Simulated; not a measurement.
# CH on Zr(0001), bridge start, 2x2 cell: work function, bands and core levels, part 3 of 6

Aim: how the adsorbate changes the work function, the valence spectrum and the core levels in CH on Zr(0001), bridge start, 2x2 cell.

DFT, PBE, plane-wave PAW, default files, scalar-relativistic.

So far, work function, upper face (eV): step 2 (the clean face) 4.16; step 3 (relaxing the atoms) 3.88.

## 4. Bands by layer (continued)

A(k,E), top over k along the path and E. Zero: Fermi level.

Ten even steps from '_' (0.00 eV⁻¹) to '@' (1.99 eV⁻¹), each cell a mean:
```
....::::::----==++++==++++++====++==--::::----------........
____....::::::::--++@@@@@@@@@@##==------====------==--..____
............::::--==++++++++++==------------::::::::----::..
++++++++==::::::==++==--------====--------::::::::::::--==++
##++==============::::........::----::..............::--++##
::------==++++--::::............::----::::::::::::::::----::
--------------::..______________..::::--::..........::------
==--::::::::::::......................::--====--======----==
::::----::::..::::..____________..::::::......::......::::::
....::----::::::::::..______..::::::::::............::::....
________..........::::::::::::::......::::----------::..____
__________........__..::::::....__..........::::..__________
__________________..____________..__________________________
____________________________________________________________
..............::..______________......__________________....
________________..::::......::::::......................____
____________________....::::..______________________________
____________________________________________________________
____________________________________________________________
____________________________________________________________
____________________________________________________________
____________________________________________________________
```
Columns: k along the path (Å⁻¹) from 0 to 3.07; rows upwards: E (eV) from -7.7 to 1.71.

A(k,E), middle over k along the path and E. Zero: Fermi level.

Ten even steps from '_' (0.00 eV⁻¹) to '@' (3.00 eV⁻¹), each cell a mean:
```
..::::::..::--==++++==========++**==--....--------::::::....
______..--::::::--++@@@@@@@@@@##==----==****++====--::______
____......::::::::--++######**==::----==--::::::--::::::..__
------====--------====------====--::::::........::----::::--
------::....::------::::....::--==--::..............--++==--
======--------==--::__________..----==--::::::::::::--======
%%##**++++++==::..________________::::----::::::::::::--**##
****==::::----::____________________..::::::::::::::--++++**
--==****==::..::..______________..::::::::........::==++==--
______::--::......::__________..::....::::------==++==..____
________..::........::::..::::..........--======--::..______
__________..::....____......______....::........____________
____________..::......________......::______________________
______________....__....::::..__..::________________________
________________....__________....__________________________
__________________..............____________________________
______________________..::....______________________________
____________________________________________________________
____________________________________________________________
____________________________________________________________
____________________________________________________________
____________________________________________________________
```
Columns: k along the path (Å⁻¹) from 0 to 3.07; rows upwards: E (eV) from -7.7 to 1.71.

A(k,E), bottom over k along the path and E. Zero: Fermi level.

Values in eV⁻¹, 12 rows by 16 columns, each cell a mean:
```
0.41 0.65 0.96 1.24 1.94 2.81 2.54 2.70 2.58 1.27 1.06 1.86 1.78 1.55 0.69 0.38
1.50 1.63 1.41 1.33 1.58 2.63 3.48 3.20 2.14 1.53 1.54 1.12 1.03 1.39 1.90 1.62
2.09 1.90 1.39 1.39 2.05 1.48 1.06 1.16 1.81 1.77 1.07 0.63 0.52 0.70 1.44 1.98
2.34 1.96 2.30 1.96 0.65 0.15 0.10 0.11 0.26 0.98 1.35 1.02 0.89 0.98 1.48 2.35
1.03 1.39 0.97 0.73 0.49 0.08 0.06 0.06 0.16 0.68 0.96 1.02 0.94 1.33 1.62 1.00
0.08 0.13 0.59 0.64 0.65 0.64 0.29 0.40 0.78 0.62 0.94 1.50 1.72 1.22 0.28 0.08
0.03 0.03 0.07 0.46 0.56 0.56 0.71 0.64 0.55 0.59 0.41 0.14 0.12 0.08 0.04 0.03
0.02 0.02 0.02 0.07 0.47 0.50 0.53 0.52 0.50 0.31 0.04 0.03 0.03 0.03 0.02 0.02
0.01 0.01 0.01 0.02 0.07 0.46 0.59 0.58 0.26 0.03 0.02 0.02 0.02 0.01 0.01 0.01
0.01 0.01 0.01 0.01 0.02 0.04 0.10 0.07 0.02 0.01 0.01 0.01 0.01 0.01 0.01 0.01
0.01 0.01 0.01 0.01 0.01 0.01 0.02 0.02 0.01 0.01 0.01 0.01 0.01 0.01 0.01 0.01
0.00 0.00 0.00 0.01 0.01 0.01 0.01 0.01 0.01 0.01 0.01 0.00 0.00 0.00 0.00 0.00
```
Columns: k along the path (Å⁻¹) from 0 to 3.07; rows upwards: E (eV) from -7.7 to 1.71.

Peaks of A(k,E) at the labelled points: for each region the eleven nearest the zero at most, each over 6 % of that point's highest, less those above the energy where the solved bands run out; weight and spread sum the levels within three half widths or 0.3 eV, so near peaks share levels. Peaks of the spectral function, the first 40 of 111 rows:

```csv
point,weight on,E (eV),A (1/eV),weight near the peak,rms spread of levels (eV)
K,total,-4.62,0.679,0.205,0
K,total,-2.16,0.976,0.216,0.051
K,total,-1.74,4.162,1.229,0.049
K,total,-1.32,9.265,4.04,0.14
K,total,-1.04,5.322,4.855,0.23
K,total,-0.78,6.716,2.985,0.134
K,total,0.1,10.17,4.581,0.1
K,top,-2.18,0.547,0.185,0.051
K,top,-1.64,0.804,0.416,0.167
K,top,-1.32,1.322,0.589,0.155
K,top,-0.78,0.837,0.297,0.114
K,top,-0.28,1.164,0.787,0.118
K,top,-0.06,2.194,1.17,0.146
K,top,0.1,1.814,0.947,0.091
K,top,0.46,0.582,0.139,0.06
K,top,0.88,0.195,0.043,0.067
K,top,1.52,0.425,0.225,0.129
K,middle,-1.76,2.052,0.596,0.037
K,middle,-1.3,3.923,1.737,0.127
K,middle,-1.04,2.623,2.164,0.212
K,middle,-0.8,2.643,1.311,0.141
K,middle,-0.28,0.777,0.234,0.153
K,middle,0.08,2.097,0.86,0.089
K,bottom,-1.76,1.368,0.35,0.023
K,bottom,-1.32,4.041,1.67,0.124
K,bottom,-1.04,2.171,2.132,0.24
K,bottom,-0.76,3.504,1.375,0.126
K,bottom,0.12,6.357,2.772,0.084
Γ,total,-5.32,2.731,0.809,0
Γ,total,-4.92,2.359,0.671,0
Γ,total,-4.1,2.8,0.844,0
Γ,total,-3.26,3.045,0.964,0.09
Γ,total,-2.92,3.111,0.922,0.028
Γ,total,-0.14,3.67,1.113,0.088
Γ,total,0.34,4.788,2.014,0.113
Γ,total,0.54,4.905,2.506,0.187
Γ,total,0.9,15.86,7.149,0.126
Γ,total,1.18,8.015,6.583,0.204
Γ,total,1.4,7.376,3.423,0.117
Γ,top,-4.92,0.613,0.175,0
```

The DOS has structure finer than the step of the table below, so its rows give means over 1 eV, whole bins alone (the curve runs from -29.3 to 1.43 eV). Peaks (eV: height): total -26.6: 108, 0.9: 30.8; Zr 4d -0.8: 23.1, 0.2: 25.9, 0.9: 26.8; Zr 5s -4.0: 3.24, -3.3: 4.35, -2.7: 5.42, -0.6: 2.07; Zr 5p* 0.9: 2.01; C 2p -4.8: 2.05, -2.9: 1.24, -2.5: 1.50, -1.5: 1.13.

* holds the states left over by the projection beside any projected weight of its own. The DOS by E, zero at the Fermi level; means over each step; 7 of 8 lines; values in states/eV/cell:

```csv
E (eV),total,Zr 4d,Zr 5s,Zr 5p*,C 2p,C 2s,H 1s
-28,0.320,0.00279,0.00214,0,2.6e-5,1.0e-5,2.3e-6
-27,73.8,0.649,0.470,0,0.0676,0.0356,0.00348
-26,21.8,0.0908,0.0319,0,0.0205,0.00225,1.9e-4
-25,0,0,0,0,0,0,0
-24,0,0,0,0,0,0,0
-23,0,0,0,0,0,0,0
-22,0,0,0,0,0,0,0
-21,0,0,0,0,0,0,0
-20,0,0,0,0,0,0,0
-19,0,0,0,0,0,0,0
-18,0,0,0,0,0,0,0
-17,0,0,0,0,0,0,0
-16,0,0,0,0,0,0,0
-15,0,0,0,0,0,0,0
-14,0,0,0,0,0,0,0
-13,0,0,0,0,0,0,0
-12,0,0,0,0,0,0,0
-11,1.56,0.148,0.109,0.0452,0.0530,0.851,0.357
-10,0.436,0.0414,0.0301,0.0127,0.0149,0.237,0.0997
-9,0,0,0,0,0,0,0
-8,0,0,0,0,0,0,0
-7,0,0,0,0,0,0,0
-6,0.00477,2.9e-4,0.00325,4.5e-5,8.7e-4,9.3e-6,3.1e-4
-5,2.57,0.356,0.977,0.0579,0.871,0.0501,0.263
-4,2.54,0.289,1.98,0.0724,0.141,0.0215,0.0276
-3,9.89,4.62,4.27,0.216,0.761,0.0148,0.00619
-2,18.6,14.3,3.01,0.388,0.884,0.0138,0.0199
-1,22.7,19.7,1.56,0.792,0.558,0.0201,0.0134
0,25.0,21.4,1.86,1.43,0.192,0.0389,0.0204
```

Simulated valence spectra by photon energy, shown to 13 eV, since a deeper line would dwarf them at some energies; the 100 % can be that line's tail at the edge; this run's widths, added to any smearing of the DOS itself: Gaussian 0.2 eV, Lorentzian 0.05 eV plus 0.03 an eV of depth. Intensity against binding energy, zero at the Fermi level; values in % of the maximum within 13 eV:

```csv
binding energy (eV),21.2 eV,40.8 eV,250 eV,1486.7 eV,9251.7 eV
-1.0,0.771,0.927,0.862,1.09,1.88
-0.5,1.72,1.89,1.81,2.05,2.79
0.0,45.6,44.9,45.9,46.6,41.5
0.5,92.3,96.0,92.7,91.8,81.4
1.0,90.2,89.2,89.6,90.2,72.8
1.5,80.6,91.5,79.3,76.5,64.4
2.0,66.8,69.5,66.0,68.8,83.0
2.5,54.3,67.5,53.5,56.2,98.8
3.0,24.6,36.6,25.3,27.0,73.0
3.5,6.02,9.95,7.28,10.1,47.4
4.0,3.31,6.27,4.38,6.81,37.8
4.5,6.52,17.4,5.38,5.59,24.6
5.0,6.74,18.6,5.09,4.82,19.2
5.5,1.09,2.85,1.07,1.49,5.84
6.0,0.394,0.980,0.533,0.932,2.98
6.5,0.257,0.674,0.432,0.846,2.63
7.0,0.195,0.565,0.394,0.824,2.55
7.5,0.162,0.528,0.385,0.829,2.57
8.0,0.146,0.536,0.398,0.853,2.64
8.5,0.145,0.596,0.441,0.898,2.76
9.0,0.169,0.753,0.543,0.976,2.94
9.5,0.261,1.20,0.826,1.15,3.26
10.0,0.747,3.38,2.17,1.84,4.35
10.5,4.51,19.9,12.4,6.86,11.7
11.0,1.55,6.99,4.42,3.02,6.26
11.5,-,1.66,1.13,1.48,4.16
12.0,-,0.920,0.678,1.32,4.06
12.5,-,0.702,0.550,1.33,4.22
```

Maxima picked by a test of local sharpness, so broad peaks and shoulders can be missing; peaks within 0.45 eV of a curve's cut are left out. Valence peaks, by row:

```csv
photon energy (eV),binding energy (eV),height (% of the maximum within 13 eV),main shell,its share (%)
21.2,10.6,5.032,Zr 4d,34.31
21.2,4.75,10.82,C 2p,50.58
21.2,1.3,87.03,Zr 4d,95.86
21.2,0.8,100,Zr 4d,98.4
40.8,26.7,308.2,Zr 4p,99.05
40.8,10.6,22.24,C 2s,66.73
40.8,4.75,29.96,C 2p,70.16
40.8,2.3,71.16,Zr 4d,71.96
40.8,1.35,95.05,Zr 4d,84.07
40.8,0.75,100,Zr 4d,93.2
250,26.7,280.3,Zr 4p,99.19
250,10.6,13.84,C 2s,81.22
250,4.75,7.934,Zr 4d,54.83
250,1.3,85.43,Zr 4d,97.26
250,0.75,100,Zr 4d,97.75
1487,26.7,976.6,Zr 4p,99.76
1487,10.6,7.567,C 2s,62.77
1487,4.75,6.814,Zr 4d,49.74
1487,1.75,75.35,Zr 4d,93.71
1487,0.8,100,Zr 4d,95.51
9252,26.7,3257,Zr 4p,99.84
9252,10.6,12.7,C 2s,43.93
9252,4.65,25.02,Zr 5s,84.77
9252,3.85,41.4,Zr 5s,92.13
9252,2.6,100,Zr 5s,75.19
9252,0.7,84.91,Zr 4d,59.11
```

The planar mean, electrostatic potential oscillates, so the rows of the table below give means over windows of 1 Å about each position, cut where the curve ends. Its maxima inside the range that stand out by 2 % of the span (Å: eV): 8.9: -0.105, 11.4: 0.137, 13.9: -0.698. Its minima: 7.5: -18.1, 10.1: -17.9, 12.8: -17.8, 15.2: -17.8.

From the Fermi level. Planar mean, electrostatic potential against z; means over each step:

```csv
z (Å),"planar mean, electrostatic potential (eV)"
0,4.08
1,4.16
2,4.18
3,4.18
4,4.14
5,3.85
6,1.54
7,-10.9
8,-10.5
9,-2.33
10,-15.1
11,-4.04
12,-6.48
13,-13.8
14,-2.22
15,-14.0
16,-7.31
17,1.64
18,3.48
19,3.85
20,3.88
21,3.88
22,3.88
23,3.88
24,3.90
25,3.99
```

The intensity has structure finer than the step of the table below, so its rows give means over 1 eV, whole bins alone (the curve runs from -29.3 to 1.43 eV). Peaks (eV: height): C K -4.8: 99.0, -2.5: 97.8, -1.5: 73.1; C K, E along x -2.5: 144, -1.5: 108; C K, E along y -2.5: 144, -1.5: 108; C K, E along z -4.8: 293; Zr L-beta2 -1.1: 100.0.

Shapes are the site's partial DOS without matrix elements, which overweights lines from ligand s bands. Intensity against emission energy less the core level's binding energy, zero at the Fermi level; means over each step; values in % of the unpolarised maximum:

```csv
emission energy less the core level's binding energy (eV),C K,"C K, E along x","C K, E along y","C K, E along z",Zr L-beta2
-28,0.762,0.735,0.737,0.814,1.08
-27,3.14,3.21,3.22,2.98,1.68
-26,1.85,2.21,2.19,1.16,1.29
-25,0.383,0.438,0.435,0.278,0.712
-24,0.158,0.171,0.170,0.134,0.469
-23,0.0947,0.0966,0.0964,0.0909,0.380
-22,0.0692,0.0666,0.0665,0.0743,0.350
-21,0.0577,0.0522,0.0522,0.0686,0.347
-20,0.0529,0.0450,0.0449,0.0687,0.361
-19,0.0520,0.0415,0.0415,0.0730,0.386
-18,0.0542,0.0406,0.0406,0.0813,0.423
-17,0.0591,0.0414,0.0415,0.0945,0.471
-16,0.0675,0.0439,0.0439,0.115,0.534
-15,0.0809,0.0480,0.0480,0.147,0.615
-14,0.104,0.0540,0.0540,0.204,0.724
-13,0.151,0.0624,0.0624,0.329,0.881
-12,0.317,0.0740,0.0741,0.803,1.14
-11,3.08,0.0910,0.0912,9.06,1.61
-10,1.99,0.114,0.115,5.75,1.86
-9,0.424,0.150,0.150,0.970,2.05
-8,0.485,0.208,0.208,1.04,2.62
-7,0.877,0.312,0.312,2.01,3.68
-6,3.38,0.535,0.537,9.07,5.75
-5,56.9,1.47,1.48,168,10.2
-4,21.0,7.63,7.66,47.6,20.0
-3,58.9,83.5,84.4,8.93,46.1
-2,68.9,101,100,4.97,82.5
-1,43.5,62.2,62.1,6.14,97.4
0,10.8,12.9,13.0,5.67,64.9
```

Shapes are the site's partial DOS without matrix elements, which overweights lines from ligand s bands. Emission peaks, by row:

```csv
line,energy (eV),height (%)
C K,-10.6,6.755
C K,-4.75,100
C K,-2.45,98.76
C K,-1.45,73.98
C K,-0.55,36.31
"C K, E along x",-2.4,145.7
"C K, E along x",-1.45,109
"C K, E along x",-0.6,48.04
"C K, E along y",-2.45,145.7
"C K, E along y",-1.45,109
"C K, E along y",-0.6,47.94
"C K, E along z",-10.6,20.06
"C K, E along z",-4.75,296.1
"C K, E along z",-0.4,16.04
Zr L-beta2,-1.05,100
```

The spectra weight each projected shell by its atomic cross section (Dirac–Hartree–Slater) and angular factor, for linear light with the analyser at 54.7° from the polarisation. Broadening, on top of any smearing of the DOS itself: a Gaussian of 0.2 eV and a Lorentzian of 0.05 eV plus 0.03 times the binding energy (full widths), Fermi edge at 300 K. Each atom is damped by exp[−depth/(λ cos θ)], θ = 30° from the normal, λ from the universal curve. Curves are cut 10 eV under the photon energy, above any shell that the free atom's threshold puts out of reach, or at the lower edge of the window: 11.2 eV at 21.2 eV, 29.3 eV at 40.8 eV, 29.3 eV at 250 eV, 29.3 eV at 1486.7 eV and 29.3 eV at 9251.7 eV. A star in tables and legends marks shells that hold the states left over by the projection (0.7 % of the filled ones), a stand-in for orbitals that the files don't project on. Dipole terms alone, which is rough above 3 keV; no background, satellites or final-state effects.

How the area divides among the shells (%):

```csv
shell,21.2 eV,40.8 eV,250 eV,1486.7 eV,9251.7 eV
C 2s,0.4,1.6,1.4,0.2,0.1
C 2p,5.7,6.7,0.6,0.0,0.0
Zr 5s,0.1,0.3,1.1,1.2,3.4
Zr 4p,0.0,64.0,65.7,87.2,94.5
Zr 4d,92.7,26.8,31.1,11.3,1.9
```

Regions along c: top from 14.5 to 21.5 Å, middle from 10.8 to 14.5 Å, bottom from 3.5 to 10.8 Å.

The largest force component on a free atom is 0.020 eV/Å, so the atoms are at rest for these settings too. At the Fermi level the DOS is 25.05 states/eV a cell, and on the broadened curves Zr 4d holds 86 % of the total there.

The run (SCF, states at listed k-points and DOS, PBE, Zr16HC, 18 atoms, k-mesh 6×6×1, cutoff 420 eV) took 2.3 min on 8 threads of Arm Neoverse V2, shared host.

[end of part 3 of 6]

[Logs are printed without paths, hosts, clocks, repeated set-up lines and the standing remarks that a program may print on its own settings, such as how far it seeks lower states.]

[Hosts, paths, dates, database ids (printed as entryN), source tags and the programs' standing remarks are cut or masked in the printed files.]

[Maps of the electrostatic potential energy from the program leave out the sawtooth potential of an applied field or a dipole correction, so their vacuum need not be flat; work functions include it.]
